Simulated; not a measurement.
**Ta(100) / 5.0 Å vacuum / Ta(100): how fine must the k-mesh be?**

How does the current of Ta(100) / 5.0 Å vacuum / Ta(100) move with the k-mesh?

Method: plane-wave DFT, PBE, PAW files; density and current solved under bias between two reservoirs (Landauer), atoms on ideal sites.

Report form: the programs' logs are mostly left out.

**1. The starting structure**

The cell holds 30 atoms: 30 Ta. Its edges and angles: a = 3.303 Å, b = 3.303 Å, c = 65.236 Å, α = 90.0°, β = 90.0°, γ = 90.0°. It derives from Ta. Regions: left lead, 15 atoms (15 Ta); right lead, 15 atoms (15 Ta). Vacuum lies along c.

**2. Transmission mesh of span 12 Å**

This rung takes 4×4 points for the density and 4×4 for the transmission; the ladder names a rung by the width, 12 Å, that the transmission's count times the spacing of lattice rows has to reach. The coarsest rung comes first, to see how wrong a quick look can be.

Contents of input.yaml:

```yaml
crystal:
  lattice:
    - [3.30256, 0.0, 0.0]
    - [0.0, 3.30256, 0.0]
    - [0.0, 0.0, 65.23584]
  atoms:
    - { symbol: Ta, position: [0.0, 0.0, 0.1073029795] }
    - { symbol: Ta, position: [0.5, 0.5, 0.1326154457] }
    - { symbol: Ta, position: [0.0, 0.0, 0.157927912] }
    - { symbol: Ta, position: [0.5, 0.5, 0.1832403783] }
    - { symbol: Ta, position: [0.0, 0.0, 0.2085528446] }
    - { symbol: Ta, position: [0.5, 0.5, 0.2338653108] }
    - { symbol: Ta, position: [0.0, 0.0, 0.2591777771] }
    - { symbol: Ta, position: [0.5, 0.5, 0.2844902434] }
[... 18 atom lines left out ...]
    - { symbol: Ta, position: [0.5, 0.5, 0.8167596217] }
    - { symbol: Ta, position: [0.0, 0.0, 0.842072088] }
    - { symbol: Ta, position: [0.5, 0.5, 0.8673845543] }
    - { symbol: Ta, position: [0.0, 0.0, 0.8926970205] }
kpoints:
  mp_grid: { grid: [4, 4, 1] }
hamiltonian:
  xc: pbe
scf:
  occupations: { method: fermi_dirac, width: 0.1 }
  max_iter: 80
output:
  current_voltage:
    leads: [[6, 8], [21, 23]]
    bias: [0.5]
    kmesh: [4, 4]
    de: 0.036
    electrode_ends: [14, 15]
  write_potential: true
  write_density: true
  volumetric_format: npy
```

Command:

```sh
$ dft run input.yaml --threads 4 --pin off --max-ram 15360MiB --backend cpu --events-out ev --progress --plain --runs-dir out
```

Wall time 4.3 min (4 threads of Arm Neoverse V2, shared host); peak memory 6 GiB; 17 min of CPU time.

The run finished; it serves as a test, and its numbers are not taken as the result.

**3. Transmission mesh of span 25 Å**

This rung takes 6×6 points for the density and 8×8 for the transmission; the ladder names a rung by the width, 25 Å, that the transmission's count times the spacing of lattice rows has to reach.

input.yaml: that of step 2 with these lines changed.

```diff
@@ -37,3 +37,3 @@
 kpoints:
-  mp_grid: { grid: [4, 4, 1] }
+  mp_grid: { grid: [6, 6, 1] }
 hamiltonian:
@@ -47,3 +47,3 @@
     bias: [0.5]
-    kmesh: [4, 4]
+    kmesh: [8, 8]
     de: 0.036
```

The job ended after 7.7 min (4 threads; peak memory 6.7 GiB).

The run finished; it serves as a test, and its numbers are not taken as the result.

**4. Transmission mesh of span 50 Å**

This rung takes 6×6 points for the density and 16×16 for the transmission; the ladder names a rung by the width, 50 Å, that the transmission's count times the spacing of lattice rows has to reach.

input.yaml: that of step 3 with these lines changed.

```diff
@@ -47,3 +47,3 @@
     bias: [0.5]
-    kmesh: [8, 8]
+    kmesh: [16, 16]
     de: 0.036
```

The job ended after 11 min (4 threads; peak memory 6.7 GiB; 39 min of CPU time).

This step gave:

* free energy: -297960.6931 eV
* energy at zero smearing: -297960.0403 eV
* Fermi energy: 13.39 eV
* conductance at 0 V: 1.56e14 S/m²
* conductance at 0 V per cell: 0.2190 G₀
* current at 0.5 V: 6.93e-6 A
* voltage drop at 0.5 V: 0.4686 V
* cell area: 10.91 Å²
* I/V at the lowest positive bias, per cell: 0.1789 G₀

Cell area 10.907 Å². Table of current through one cell, I by bias:

```csv
bias (V),"current through one cell, I (μA)"
0.000,0
0.500,6.93
```

Curves for up to five of the biases; the window between the two Fermi levels is ±V/2. Transmission per spin, zone mean against energy, zero at the mean Fermi level; read off at these points:

```csv
energy (eV),0 V,0.5 V
-0.540,-,0.0960
-0.504,-,0.0960
-0.468,-,0.115
-0.432,-,0.132
-0.396,-,0.114
-0.360,-,0.135
-0.324,-,0.117
-0.288,0.119,0.103
-0.252,0.145,0.0915
-0.216,0.153,0.107
-0.180,0.166,0.0970
-0.144,0.176,0.111
-0.108,0.181,0.118
-0.072,0.189,0.131
-0.036,0.220,0.151
0.000,0.218,0.167
0.036,0.230,0.189
0.072,0.238,0.204
0.108,0.247,0.229
0.144,0.260,0.276
0.180,0.279,0.267
0.216,0.322,0.284
0.252,0.322,0.293
0.288,0.308,0.284
0.324,-,0.274
0.360,-,0.247
0.396,-,0.206
0.432,-,0.178
0.468,-,0.159
0.504,-,0.158
0.540,-,0.158
```

Table of open channels of the leads at 0 V, zone mean by energy, zero at the Fermi level:

```csv
energy (eV),channels left,channels right
-0.288,3.20,3.20
-0.252,3.07,3.07
-0.216,2.90,2.90
-0.180,2.90,2.90
-0.144,2.78,2.78
-0.108,2.75,2.75
-0.072,2.64,2.64
-0.036,2.57,2.57
0.000,2.62,2.62
0.036,2.59,2.59
0.072,2.46,2.46
0.108,2.37,2.37
0.144,2.26,2.26
0.180,2.07,2.07
0.216,2.01,2.01
0.252,2.00,2.00
0.288,1.93,1.93
```

Table of Hartree potential energy less that at 0 V, planar mean, 0.5 V by z:

z (Å), Hartree potential energy less that at 0 V, planar mean, 0.5 V (eV) and a bar from the least value:
```
        0     -0.004 ###############
        2      0.103 #####################
        4      0.206 ###########################
        6      0.252 ##############################
        8      0.247 ##############################
       10      0.247 ##############################
       12      0.247 ##############################
       14      0.246 ##############################
       16      0.244 ##############################
       18      0.241 #############################
       20      0.234 #############################
       22      0.233 #############################
       24      0.229 #############################
       26      0.229 #############################
       28      0.213 ############################
       30      0.202 ###########################
       32      0.115 ######################
       34     -0.121 ########
       36     -0.191 ####
       38     -0.230 #
       40     -0.250 
       42     -0.234 #
       44     -0.239 #
       46     -0.245 #
       48     -0.247 
       50     -0.252 
       52     -0.253 
       54     -0.254 
       56     -0.253 
       58     -0.253 
       60     -0.255 
       62     -0.176 #####
       64     -0.070 ###########
```

The biased cycles converged, and the potential of a lead differs from one period to the next by at most 84 meV, more than the few hundredths of an eV wanted.

**5. Transmission mesh of span 90 Å**

This rung takes 9×9 points for the density and 28×28 for the transmission; the ladder names a rung by the width, 90 Å, that the transmission's count times the spacing of lattice rows has to reach.

input.yaml: that of step 4 with these lines changed.

```diff
@@ -37,3 +37,3 @@
 kpoints:
-  mp_grid: { grid: [6, 6, 1] }
+  mp_grid: { grid: [9, 9, 1] }
 hamiltonian:
@@ -47,3 +47,3 @@
     bias: [0.5]
-    kmesh: [16, 16]
+    kmesh: [28, 28]
     de: 0.036
```

Elapsed: 20 min, on 4 threads; peak memory 7.5 GiB.

Numbers from this step:

```
free energy                               : -297960.8310 eV
energy at zero smearing                   : -297960.2194 eV
Fermi energy                              : 13.40 eV
conductance at 0 V                        : 1.55e14 S/m²
conductance at 0 V per cell               : 0.2179 G₀
current at 0.5 V                          : 7.25e-6 A
voltage drop at 0.5 V                     : 0.4547 V
I/V at the lowest positive bias, per cell : 0.1872 G₀
```

Cell area 10.907 Å². The current through one cell, I by bias:

```csv
bias (V),"current through one cell, I (μA)"
0.000,0
0.500,7.25
```

Curves for up to five of the biases; the window between the two Fermi levels is ±V/2. The transmission per spin, zone mean by energy, zero at the mean Fermi level; read off at these points:

```csv
energy (eV),0 V,0.5 V
-0.540,-,0.107
-0.504,-,0.122
-0.432,-,0.131
-0.396,-,0.136
-0.324,-,0.108
-0.288,0.131,0.0929
-0.216,0.160,0.0825
-0.180,0.175,0.113
-0.144,0.184,0.124
-0.072,0.203,0.144
-0.036,0.208,0.169
0.000,0.215,0.181
0.036,0.229,0.197
0.072,0.237,0.210
0.144,0.260,0.275
0.180,0.277,0.287
0.216,0.316,0.278
0.288,0.346,0.278
0.324,-,0.262
0.396,-,0.218
0.432,-,0.188
0.504,-,0.169
0.540,-,0.156
```

Open channels of the leads at 0 V, zone mean against energy, zero at the Fermi level:

```csv
energy (eV),channels left,channels right
-0.288,3.09,3.09
-0.252,3.00,3.00
-0.216,2.95,2.95
-0.180,2.89,2.89
-0.144,2.77,2.77
-0.108,2.70,2.70
-0.072,2.63,2.63
-0.036,2.58,2.58
0.000,2.47,2.47
0.036,2.43,2.43
0.072,2.41,2.41
0.108,2.33,2.33
0.144,2.25,2.25
0.180,2.17,2.17
0.216,2.09,2.09
0.252,2.04,2.04
0.288,2.00,2.00
```

The Hartree potential energy less that at 0 V, planar mean, 0.5 V by z:

z (Å), Hartree potential energy less that at 0 V, planar mean, 0.5 V (eV) and a bar from the least value:
```
      0.0      0.000 ###############
      2.5      0.132 #######################
      5.0      0.244 ##############################
      7.5      0.249 ##############################
     10.0      0.249 ##############################
     12.5      0.248 ##############################
     15.0      0.246 ##############################
     17.5      0.237 #############################
     20.0      0.228 #############################
     22.5      0.223 ############################
     25.0      0.225 #############################
     27.5      0.197 ###########################
     30.0      0.193 ###########################
     32.5      0.040 #################
     35.0     -0.159 #####
     37.5     -0.199 ###
     40.0     -0.237 #
     42.5     -0.230 #
     45.0     -0.236 #
     47.5     -0.240 #
     50.0     -0.248 
     52.5     -0.249 
     55.0     -0.251 
     57.5     -0.251 
     60.0     -0.250 
     62.5     -0.144 ######
     65.0     -0.012 ##############
```

The conductance at 0 V is 1.5e14 S/m², 0.49 % under the 1.6e14 S/m² of the last finished run.

**6. The ladder**

This step: plane-wave DFT, PBE, PAW files; density and current solved under bias between two reservoirs (Landauer), atoms on ideal sites; current against the mesh across the current.

The current at 0.5 V by span of the transmission's mesh:

```csv
span of the transmission's mesh (Å),current at 0.5 V (μA)
12.0,9.81
25.0,7.20
50.0,6.93
90.0,7.25
```

Conductance at 0 V against span of the transmission's mesh:

```csv
span of the transmission's mesh (Å),conductance at 0 V (S/m²)
12.0,1.9e14
25.0,1.5e14
50.0,1.6e14
90.0,1.5e14
```

**7. Summary of results**

```yaml
current_at_0p5_v_least_span_asked_of_the_mesh_across_the_current_50_a: 6.932 µA
current_at_0p5_v_least_span_asked_of_the_mesh_across_the_current_90_a: 7.252 µA
```

In words: Over the ladder the current at 0.5 V spans 41 %. Against the dearest finished run (20 min), the cheapest (4.3 min) is 35 % off in the current and the next-dearest (11 min) 4.4 %. The dearest run is a reference, not a converged limit. Both meshes change along the ladder, but the two middle rungs share the density's mesh: between them the current moves by 3.7 %, the effect of the transmission's mesh alone. On every other k-point the current of the dearest run differs by up to 1.7 % (at 0.5 V), a sign, though no proof, that the mesh serves. The drop across the junction at 0.5 V runs from 0.418 to 0.469 V, and the leads' misfit from 68 to 98 meV. Spin-orbit coupling is left out, which matters for Ta.

[Logs are printed without paths, hosts, clocks, repeated set-up lines and the standing remarks that a program may print on its own settings, such as how far it seeks lower states.]

[Hosts, paths, dates, database ids (printed as entryN), source tags and the programs' standing remarks are cut or masked in the printed files.]
